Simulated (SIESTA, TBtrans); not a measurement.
**Green-function transport: 5 atomic layers of ZnSe(001), Se-terminated, between Pd(100) leads (relaxed at zero bias, lead layers held)**

A study of how the conductance of 5 atomic layers of ZnSe(001), Se-terminated, between Pd(100) leads (relaxed at zero bias, lead layers held) changes with the level of theory. The current runs along the third cell vector; the first and last atoms are layers of the leads.

Program: SIESTA 5.4.2 and TBtrans 5.4.2. Level of theory: PBE, numerical atomic orbitals (DZP), PseudoDojo norm-conserving files converted to PSML; other levels are named step by step, in the first sound run; inputs show where later runs differ. Results are calculated unless marked as measured.

Most raw output is cut from this account.

In doubt: a PseudoDojo file used here is known to give poor structures and forces, which bears on pressures, cells, forces and phonons.

## 1. Set-up

The cell holds 31 atoms: 26 Pd, 3 Se and 2 Zn. Its edges and angles: a = 3.940 Å, b = 3.940 Å, c = 33.136 Å, α = 90.0°, β = 90.0°, γ = 90.0°. Regions: left electrode layer, 8 atoms (8 Pd); scattering region, 15 atoms (10 Pd, 3 Se and 2 Zn); right electrode layer, 8 atoms (8 Pd). The structure's axis is c.

## 2. Relaxing the channel

Contact distances set the coupling to the leads, so they are relaxed before any transport step; the lead layers are held so that they stay copies of the electrode cell.

The input, RELAX.fdf:

```
SystemLabel RELAX
NumberOfAtoms 31
NumberOfSpecies 3
%block ChemicalSpeciesLabel
  1 46 Pd
  2 34 Se
  3 30 Zn
%endblock ChemicalSpeciesLabel
LatticeConstant 1.0 Ang
%block LatticeVectors
  3.940000 0.000000 0.000000
  0.000000 3.940000 0.000000
  0.000000 0.000000 33.135640
%endblock LatticeVectors
AtomicCoordinatesFormat Ang
%block AtomicCoordinatesAndAtomicSpecies
  0.000000 0.000000 0.985000 1
  1.970000 1.970000 0.985000 1
  1.970000 0.000000 2.955000 1
  0.000000 1.970000 2.955000 1
  0.000000 0.000000 4.925000 1
  1.970000 1.970000 4.925000 1
  1.970000 0.000000 6.895000 1
  0.000000 1.970000 6.895000 1
  0.000000 0.000000 8.865000 1
  1.970000 1.970000 8.865000 1
  1.970000 0.000000 10.835000 1
  0.000000 1.970000 10.835000 1
  0.000000 0.000000 12.637221 2
  1.970000 0.000000 14.110021 3
  1.970000 1.970000 15.582820 2
  0.000000 1.970000 17.055620 3
  0.000000 0.000000 18.528420 2
  1.970000 0.000000 20.330640 1
  0.000000 1.970000 20.330640 1
  0.000000 0.000000 22.300640 1
  1.970000 1.970000 22.300640 1
  1.970000 0.000000 24.270640 1
  0.000000 1.970000 24.270640 1
  0.000000 0.000000 26.240640 1
  1.970000 1.970000 26.240640 1
  1.970000 0.000000 28.210640 1
  0.000000 1.970000 28.210640 1
  0.000000 0.000000 30.180640 1
  1.970000 1.970000 30.180640 1
  1.970000 0.000000 32.150640 1
  0.000000 1.970000 32.150640 1
%endblock AtomicCoordinatesAndAtomicSpecies
XC.Functional GGA
XC.Authors PBE
PAO.BasisSize DZP
PAO.EnergyShift 0.01 Ry
PAO.SplitNorm 0.15
Mesh.Cutoff 200 Ry
ElectronicTemperature 1200 K
Spin non-polarized
MaxSCFIterations 100
SCF.MustConverge false
SCF.DM.Tolerance 0.001
SCF.H.Tolerance 0.01 eV
SCF.Mixer.Method Pulay
SCF.Mixer.Weight 0.1
SCF.Mixer.History 8
WriteMullikenPop 1
%block kgrid.MonkhorstPack
  4 0 0 0.0
  0 4 0 0.0
  0 0 1 0.0
%endblock kgrid.MonkhorstPack
Diag.ParallelOverK true
MD.TypeOfRun Broyden
MD.Steps 14
MD.MaxForceTol 0.1 eV/Ang
MD.MaxDispl 0.15 Ang
Geometry.Must.Converge false
WriteForces true
WriteMDXmol true
%block Geometry.Constraints
  atom [1 -- 8]
  atom [24 -- 31]
%endblock Geometry.Constraints
```

Started as:

```
> OMP_NUM_THREADS=1 mpirun -n 4 siesta RELAX.fdf > relax.out
```

It took 6 min on 4 MPI ranks of Arm Neoverse V2, shared host; peak memory 1.2 GiB.

Relaxation path:

| step | energy less that of the first step (eV) |
| --- | --- |
| 1 | 0.0000 |
| 2 | -0.0354 |
| 3 | -0.1302 |
| 4 | -0.1286 |

The atoms that moved most (Å):

| atom | dx | dy | dz | length |
| --- | --- | --- | --- | --- |
| Pd11 | 0.000 | 0.000 | -0.085 | 0.085 |
| Pd19 | 0.000 | 0.000 | 0.084 | 0.084 |
| Pd18 | 0.000 | 0.000 | -0.080 | 0.080 |
| Pd12 | 0.000 | 0.000 | 0.079 | 0.079 |
| Pd10 | 0.000 | 0.000 | -0.042 | 0.042 |
| Pd21 | 0.000 | 0.000 | 0.040 | 0.040 |
| Se17 | 0.000 | 0.000 | 0.037 | 0.037 |
| Se13 | 0.000 | 0.000 | -0.036 | 0.036 |

The relaxed structure:

```xyz
31
Lattice="3.9400 0.0000 0.0000 0.0000 3.9400 0.0000 0.0000 0.0000 33.1356" Properties=species:S:1:pos:R:3 pbc="T T T"
Pd    0.0000    0.0000    0.9850
Pd    1.9700    1.9700    0.9850
Pd    1.9700    0.0000    2.9550
Pd    0.0000    1.9700    2.9550
Pd    0.0000    0.0000    4.9250
Pd    1.9700    1.9700    4.9250
Pd    1.9700    0.0000    6.8950
Pd    0.0000    1.9700    6.8950
Pd    0.0000    0.0000    8.8880
Pd    1.9700    1.9700    8.8230
Pd    1.9700    0.0000   10.7500
Pd    0.0000    1.9700   10.9140
Se    0.0000    0.0000   12.6014
Zn    1.9700    0.0000   14.1108
Se    1.9700    1.9700   15.5833
Zn    0.0000    1.9700   17.0550
Se    0.0000    0.0000   18.5651
Pd    1.9700    0.0000   20.2502
Pd    0.0000    1.9700   20.4144
Pd    0.0000    0.0000   22.2768
Pd    1.9700    1.9700   22.3409
Pd    1.9700    0.0000   24.2753
Pd    0.0000    1.9700   24.2683
Pd    0.0000    0.0000   26.2406
Pd    1.9700    1.9700   26.2406
Pd    1.9700    0.0000   28.2106
Pd    0.0000    1.9700   28.2106
Pd    0.0000    0.0000   30.1806
Pd    1.9700    1.9700   30.1806
Pd    1.9700    0.0000   32.1506
Pd    0.0000    1.9700   32.1506
```

This step gave:

| Item | Value |
| --- | --- |
| free energy | -117099.6490 eV |
| Fermi energy | -4.760 eV |
| orbitals | 586 |
| largest force component on a free atom | 0.08707 eV/Å |
| geometry steps | 5 |

The path lists 4 of the run's 5 geometries; the energy of the last one is missing from the table. From the first geometry to the last the energy changes by -0.138 eV.

## 3. Bulk run of the lead

This step: PBE, numerical atomic orbitals (DZP), PseudoDojo norm-conserving files converted to PSML; periodic bulk run (SIESTA 5.4.2).

System of this step: principal layer of the lead. The cell holds 8 atoms: 8 Pd. Its edges and angles: a = 3.940 Å, b = 3.940 Å, c = 7.880 Å, α = 90.0°, β = 90.0°, γ = 90.0°. The structure's axis is c.

First the electrode alone: a periodic run of one principal layer, saved for the self-energies. Its Fermi level is the reference for all that follows.

The input, ELEC.fdf:

```
SystemLabel ELEC
NumberOfAtoms 8
NumberOfSpecies 3
%block ChemicalSpeciesLabel
  1 46 Pd
  2 34 Se
  3 30 Zn
%endblock ChemicalSpeciesLabel
LatticeConstant 1.0 Ang
%block LatticeVectors
  3.940000 0.000000 0.000000
  0.000000 3.940000 0.000000
  0.000000 0.000000 7.880000
%endblock LatticeVectors
AtomicCoordinatesFormat Ang
%block AtomicCoordinatesAndAtomicSpecies
  0.000000 0.000000 0.985000 1
  1.970000 1.970000 0.985000 1
  1.970000 0.000000 2.955000 1
  0.000000 1.970000 2.955000 1
  0.000000 0.000000 4.925000 1
  1.970000 1.970000 4.925000 1
  1.970000 0.000000 6.895000 1
  0.000000 1.970000 6.895000 1
%endblock AtomicCoordinatesAndAtomicSpecies
XC.Functional GGA
XC.Authors PBE
PAO.BasisSize DZP
PAO.EnergyShift 0.01 Ry
PAO.SplitNorm 0.15
Mesh.Cutoff 300 Ry
ElectronicTemperature 300 K
Spin non-polarized
MaxSCFIterations 200
SCF.MustConverge true
SCF.DM.Tolerance 0.0001
SCF.H.Tolerance 0.001 eV
SCF.Mixer.Method Pulay
SCF.Mixer.Weight 0.05
SCF.Mixer.History 10
WriteMullikenPop 1
%block kgrid.MonkhorstPack
  8 0 0 0.0
  0 8 0 0.0
  0 0 12 0.0
%endblock kgrid.MonkhorstPack
Diag.ParallelOverK true
TS.HS.Save true
TS.DE.Save true
```

Started as:

```
> OMP_NUM_THREADS=1 mpirun -n 4 siesta ELEC.fdf > periodic.lead.out
```

Elapsed: 26 s, on 4 MPI ranks; peak memory 0.89 GiB.

This step gave:

```yaml
free_energy: -29486.8948 eV
fermi_energy: -5.536 eV
orbitals: 152
largest_coupling_past_the_next_principal_layer: 0 eV
```

SIESTA lists orbital radii in bohr. The longest on the lead's atoms, 7.50 bohr, is 3.97 Å, so two such orbitals overlap up to 7.94 Å; the nearest atoms of layers two apart are 10.05 Å apart. The projectors of the pseudopotentials let the Hamiltonian reach a little farther than the overlap.

A principal layer may touch only the next one. The stored Hamiltonian has no element past the next layer.

## 4. The junction at zero bias, case PBE, DZP, periodic

This step: PBE, numerical atomic orbitals (DZP), PseudoDojo norm-conserving files converted to PSML; periodic run of the junction (SIESTA 5.4.2).

System of this step: 5 atomic layers of ZnSe(001), Se-terminated, between Pd(100) leads as built, then relaxed. The cell holds 31 atoms: 26 Pd, 3 Se and 2 Zn. Its edges and angles: a = 3.940 Å, b = 3.940 Å, c = 33.136 Å, α = 90.0°, β = 90.0°, γ = 90.0°. Regions: left electrode layer, 8 atoms (8 Pd); scattering region, 15 atoms (10 Pd, 3 Se and 2 Zn); right electrode layer, 8 atoms (8 Pd). The structure's axis is c.

The junction runs as a periodic cell, and its Hamiltonian is saved for the transmission.

The input, DEV.fdf:

```
SystemLabel DEV
NumberOfAtoms 31
NumberOfSpecies 3
%block ChemicalSpeciesLabel
  1 46 Pd
  2 34 Se
  3 30 Zn
%endblock ChemicalSpeciesLabel
LatticeConstant 1.0 Ang
%block LatticeVectors
  3.940000 0.000000 0.000000
  0.000000 3.940000 0.000000
  0.000000 0.000000 33.135640
%endblock LatticeVectors
AtomicCoordinatesFormat Ang
%block AtomicCoordinatesAndAtomicSpecies
  0.000000 0.000000 0.985000 1
  1.970000 1.970000 0.985000 1
  1.970000 0.000000 2.955000 1
  0.000000 1.970000 2.955000 1
  0.000000 0.000000 4.925000 1
  1.970000 1.970000 4.925000 1
  1.970000 0.000000 6.895000 1
  0.000000 1.970000 6.895000 1
  -0.000000 0.000000 8.887994 1
  1.970000 1.970000 8.823023 1
  1.970000 -0.000000 10.749972 1
  -0.000000 1.970000 10.914048 1
  0.000000 -0.000000 12.601397 2
  1.970000 -0.000000 14.110800 3
  1.970000 1.970000 15.583261 2
  0.000000 1.970000 17.054998 3
  0.000000 0.000000 18.565119 2
  1.970000 -0.000000 20.250161 1
  -0.000000 1.970000 20.414387 1
  0.000000 0.000000 22.276835 1
  1.970000 1.970000 22.340901 1
  1.970000 -0.000000 24.275267 1
  -0.000000 1.970000 24.268308 1
  0.000000 0.000000 26.240640 1
  1.970000 1.970000 26.240640 1
  1.970000 0.000000 28.210640 1
  0.000000 1.970000 28.210640 1
  0.000000 0.000000 30.180640 1
  1.970000 1.970000 30.180640 1
  1.970000 0.000000 32.150640 1
  0.000000 1.970000 32.150640 1
%endblock AtomicCoordinatesAndAtomicSpecies
XC.Functional GGA
XC.Authors PBE
PAO.BasisSize DZP
PAO.EnergyShift 0.01 Ry
PAO.SplitNorm 0.15
Mesh.Cutoff 300 Ry
ElectronicTemperature 300 K
Spin non-polarized
MaxSCFIterations 200
SCF.MustConverge true
SCF.DM.Tolerance 0.0001
SCF.H.Tolerance 0.001 eV
SCF.Mixer.Method Pulay
SCF.Mixer.Weight 0.05
SCF.Mixer.History 10
WriteMullikenPop 1
%block kgrid.MonkhorstPack
  8 0 0 0.0
  0 8 0 0.0
  0 0 2 0.0
%endblock kgrid.MonkhorstPack
%block TS.Elecs
  Left
  Right
%endblock TS.Elecs
%block TS.Elec.Left
  HS ELEC.TSHS
  DM-init bulk
  chemical-potential Left
  semi-inf-direction -A3
  electrode-position 1
  bulk true
  Eta 0.0001 eV
  Out-of-core true
  tbt.Out-of-core false
%endblock TS.Elec.Left
%block TS.Elec.Right
  HS ELEC.TSHS
  DM-init bulk
  chemical-potential Right
  semi-inf-direction +A3
  electrode-position end -1
  bulk true
  Eta 0.0001 eV
  Out-of-core true
  tbt.Out-of-core false
%endblock TS.Elec.Right
%block TS.ChemPots
  Left
  Right
%endblock TS.ChemPots
%block TS.ChemPot.Left
  mu V/2
  contour.eq
    begin
      C-Left
      T-Left
    end
%endblock TS.ChemPot.Left
%block TS.Contour.C-Left
  part circle
  from -150.0 eV + V/2 to -10 kT + V/2
  points 40
  method g-legendre
%endblock TS.Contour.C-Left
%block TS.Contour.T-Left
  part tail
  from prev to inf
  points 10
  method g-fermi
%endblock TS.Contour.T-Left
%block TS.ChemPot.Right
  mu -V/2
  contour.eq
    begin
      C-Right
      T-Right
    end
%endblock TS.ChemPot.Right
%block TS.Contour.C-Right
  part circle
  from -150.0 eV - V/2 to -10 kT - V/2
  points 40
  method g-legendre
%endblock TS.Contour.C-Right
%block TS.Contour.T-Right
  part tail
  from prev to inf
  points 10
  method g-fermi
%endblock TS.Contour.T-Right
TS.Elecs.Neglect.Principal true
TS.Contours.Eq.Pole 2.5 eV
%block TS.Contours.nEq
  neq
%endblock TS.Contours.nEq
%block TS.Contour.nEq.neq
  part line
  from -|V|/2 - 5 kT to |V|/2 + 5 kT
  delta 0.02 eV
  method mid-rule
%endblock TS.Contour.nEq.neq
Diag.ParallelOverK true
SaveElectrostaticPotential true
DM.UseSaveDM true
SolutionMethod diagon
TS.HS.Save true
```

Started as:

```
> OMP_NUM_THREADS=1 mpirun -n 4 siesta DEV.fdf > periodic.scf0.out
```

Wall time 12 min (4 MPI ranks); peak memory 1.5 GiB.

Numbers from this step:

| Property | Result |
| --- | --- |
| free energy | -117098.7009 eV |
| Fermi energy | -4.796 eV |
| orbitals | 586 |
| lead step | -0.003696 eV |

This run is periodic; the leads' self-energies come in only at the next step. Counted from each run's Fermi level, the end layer's on-site energies lie 0.0037 eV from those of the bulk electrode, a small step on average.

## 5. Transmission at zero bias, case PBE, DZP, periodic

This step: PBE, numerical atomic orbitals (DZP), PseudoDojo norm-conserving files converted to PSML; Hamiltonian of the periodic cell between leads' self-energies (TBtrans 5.4.2).

With the Hamiltonian fixed, the transmission follows on an energy grid along the real axis; no further self-consistency is needed.

The input, TBT.fdf:

```
TS.Voltage 0 eV
TBT.HS DEV.TSHS
%block TBT.k
  14 0 0 0.0
  0 14 0 0.0
  0 0 1 0.0
%endblock TBT.k
%block TBT.Contour.line
  from -1.02 eV to 1.02 eV
  delta 0.04 eV
  method mid-rule
%endblock TBT.Contour.line
TBT.T.Bulk true
TBT.DOS.Gf true
TBT.T.Eig 0
TBT.Elecs.Eta 0.0001 eV
%include DEV.fdf
```

Started as:

```
> OMP_NUM_THREADS=1 mpirun -n 4 tbtrans TBT.fdf > periodic.tbt0.out
```

The job ended after 6.9 min (4 MPI ranks; peak memory 0.23 GiB).

This step gave:

```
transmission at the Fermi level : 0.2561
open channels of the lead       : 3.163
conductance                     : 0.2761 G₀
conductance per area            : 1.38e14 S/m²
```

One spin. The transmission by energy, zero at the Fermi level:

energy (eV), transmission and a bar from the least value:
```
   -1.000      0.114 #####
   -0.920      0.132 #######
   -0.840      0.164 ###########
   -0.800      0.127 ######
   -0.720      0.151 #########
   -0.600      0.193 ##############
   -0.520      0.227 ##################
   -0.440      0.238 ###################
   -0.320      0.302 ##########################
   -0.240      0.334 ##############################
   -0.160      0.316 ############################
   -0.080      0.323 #############################
   -0.040      0.317 ############################
    0.000      0.256 #####################
    0.040      0.270 #######################
    0.160      0.202 ###############
    0.240      0.153 #########
    0.320      0.097 ###
    0.360      0.130 #######
    0.440      0.116 #####
    0.520      0.075 
    0.600      0.072 
    0.720      0.073 
    0.800      0.076 
    0.920      0.082 #
    1.000      0.088 ##
```

At the mean Fermi level; k in fractions of b1, b2. Transmission by k, the first 40 of 100 rows:

| k1 | k2 | weight | t |
| --- | --- | --- | --- |
| -0.4286 | 0 | 0.0102 | 0.1791 |
| -0.3571 | 0 | 0.0102 | 0.1391 |
| -0.2857 | 0 | 0.0102 | 0.01658 |
| -0.2143 | 0 | 0.0102 | 0.6849 |
| -0.1429 | 0 | 0.0102 | 0.5646 |
| -0.07143 | 0 | 0.0102 | 0.6751 |
| 0 | 0 | 0.005102 | 0.6132 |
| 0.5 | 0 | 0.005102 | 0.1903 |
| -0.4286 | 0.07143 | 0.0102 | 0.209 |
| -0.3571 | 0.07143 | 0.0102 | 0.1265 |
| -0.2857 | 0.07143 | 0.0102 | 0.1254 |
| -0.2143 | 0.07143 | 0.0102 | 0.5616 |
| -0.1429 | 0.07143 | 0.0102 | 0.1636 |
| -0.07143 | 0.07143 | 0.0102 | 0.6628 |
| 0 | 0.07143 | 0.0102 | 0.6773 |
| 0.07143 | 0.07143 | 0.0102 | 0.6628 |
| 0.1429 | 0.07143 | 0.0102 | 0.1636 |
| 0.2143 | 0.07143 | 0.0102 | 0.5616 |
| 0.2857 | 0.07143 | 0.0102 | 0.1254 |
| 0.3571 | 0.07143 | 0.0102 | 0.1265 |
| 0.4286 | 0.07143 | 0.0102 | 0.209 |
| 0.5 | 0.07143 | 0.0102 | 0.2242 |
| -0.4286 | 0.1429 | 0.0102 | 0.1348 |
| -0.3571 | 0.1429 | 0.0102 | 0.05994 |
| -0.2857 | 0.1429 | 0.0102 | 0.2156 |
| -0.2143 | 0.1429 | 0.0102 | 0.423 |
| -0.1429 | 0.1429 | 0.0102 | 0.7207 |
| -0.07143 | 0.1429 | 0.0102 | 0.1781 |
| 0 | 0.1429 | 0.0102 | 0.5506 |
| 0.07143 | 0.1429 | 0.0102 | 0.1781 |
| 0.1429 | 0.1429 | 0.0102 | 0.7207 |
| 0.2143 | 0.1429 | 0.0102 | 0.423 |
| 0.2857 | 0.1429 | 0.0102 | 0.2156 |
| 0.3571 | 0.1429 | 0.0102 | 0.05994 |
| 0.4286 | 0.1429 | 0.0102 | 0.1348 |
| 0.5 | 0.1429 | 0.0102 | 0.09088 |
| -0.4286 | 0.2143 | 0.0102 | 0.8027 |
| -0.3571 | 0.2143 | 0.0102 | 0.05698 |
| -0.2857 | 0.2143 | 0.0102 | 0.2568 |
| -0.2143 | 0.2143 | 0.0102 | 0.514 |

Mulliken DOS an atom, one spin over height of the atomic layer and energy from the Fermi level.

Ten even steps from '_' (0.03 states/eV) to '@' (1.74 states/eV), each cell a mean:
```
..__________________
..__________________
..__________________
____________________
____________________
..__________________
......______::....__
......______....____
::....______....--**
----..______..::--==
**==..______..==++**
##++..______..++**%%
@@++..______..++%%@@
%%++..______..++##%%
##++..______..++****
##==__________==**++
**==__________==++++
**==__________==++==
++++__________==++==
**++__________++++++
++++__________++++++
++++__________++==++
```
Columns: height of the atomic layer (Å) from 8.86 to 24.3 (not evenly spaced); rows upwards: energy from the Fermi level (eV) from -1 to 1.

One spin. Open channels of the lead against energy, zero at the Fermi level:

| energy (eV) | open channels of the lead |
| --- | --- |
| -1.000 | 4.45 |
| -0.960 | 4.53 |
| -0.880 | 4.36 |
| -0.840 | 4.28 |
| -0.800 | 4.30 |
| -0.720 | 4.36 |
| -0.680 | 4.30 |
| -0.640 | 4.51 |
| -0.560 | 4.42 |
| -0.520 | 4.45 |
| -0.440 | 4.55 |
| -0.400 | 4.77 |
| -0.360 | 4.65 |
| -0.280 | 4.79 |
| -0.240 | 4.61 |
| -0.200 | 4.65 |
| -0.120 | 4.61 |
| -0.080 | 4.26 |
| -0.040 | 3.65 |
| 0.000 | 3.16 |
| 0.040 | 2.69 |
| 0.080 | 2.27 |
| 0.120 | 1.98 |
| 0.200 | 1.68 |
| 0.240 | 1.47 |
| 0.280 | 1.19 |
| 0.360 | 1.19 |
| 0.400 | 1.23 |
| 0.440 | 1.31 |
| 0.520 | 1.31 |
| 0.560 | 1.29 |
| 0.640 | 1.33 |
| 0.680 | 1.33 |
| 0.720 | 1.33 |
| 0.800 | 1.33 |
| 0.840 | 1.41 |
| 0.880 | 1.45 |
| 0.960 | 1.45 |
| 1.000 | 1.45 |

One spin; device region. Table of density of states, device by energy, zero at the Fermi level; read off at these points:

| energy (eV) | density of states, device (states/eV) |
| --- | --- |
| -1.000 | 10.0 |
| -0.920 | 9.81 |
| -0.880 | 9.46 |
| -0.840 | 11.9 |
| -0.800 | 10.7 |
| -0.720 | 9.31 |
| -0.640 | 9.35 |
| -0.600 | 9.80 |
| -0.520 | 9.60 |
| -0.440 | 10.5 |
| -0.360 | 11.3 |
| -0.320 | 11.4 |
| -0.240 | 13.0 |
| -0.160 | 15.6 |
| -0.120 | 13.6 |
| -0.040 | 12.4 |
| 0.000 | 10.9 |
| 0.040 | 11.6 |
| 0.120 | 7.07 |
| 0.160 | 6.62 |
| 0.200 | 12.5 |
| 0.240 | 4.14 |
| 0.320 | 2.13 |
| 0.360 | 2.76 |
| 0.400 | 3.85 |
| 0.440 | 2.90 |
| 0.520 | 1.83 |
| 0.600 | 1.48 |
| 0.640 | 1.43 |
| 0.720 | 1.38 |
| 0.800 | 1.35 |
| 0.880 | 1.59 |
| 0.920 | 1.56 |
| 1.000 | 1.53 |

The conductance is 0.276 G0. By hand: With G0 = 2e²/h = 77.48 µS, G = 0.276 × 77.48 µS = 21.4 µS, a resistance of 46.7 kΩ a cell. Per area that is a resistance of 0.00726 Ω µm², or 6.63 fΩ m² once the contact resistance of the lead's 3.189 channels (thermal mean) is taken off.

(Continued in part 2 of 2.)

[Logs are printed without paths, hosts, clocks, repeated set-up lines and the standing remarks that a program may print on its own settings, such as how far it seeks lower states.]

[Hosts, paths, dates, database ids (printed as entryN), source tags and the programs' standing remarks are cut or masked in the printed files.]
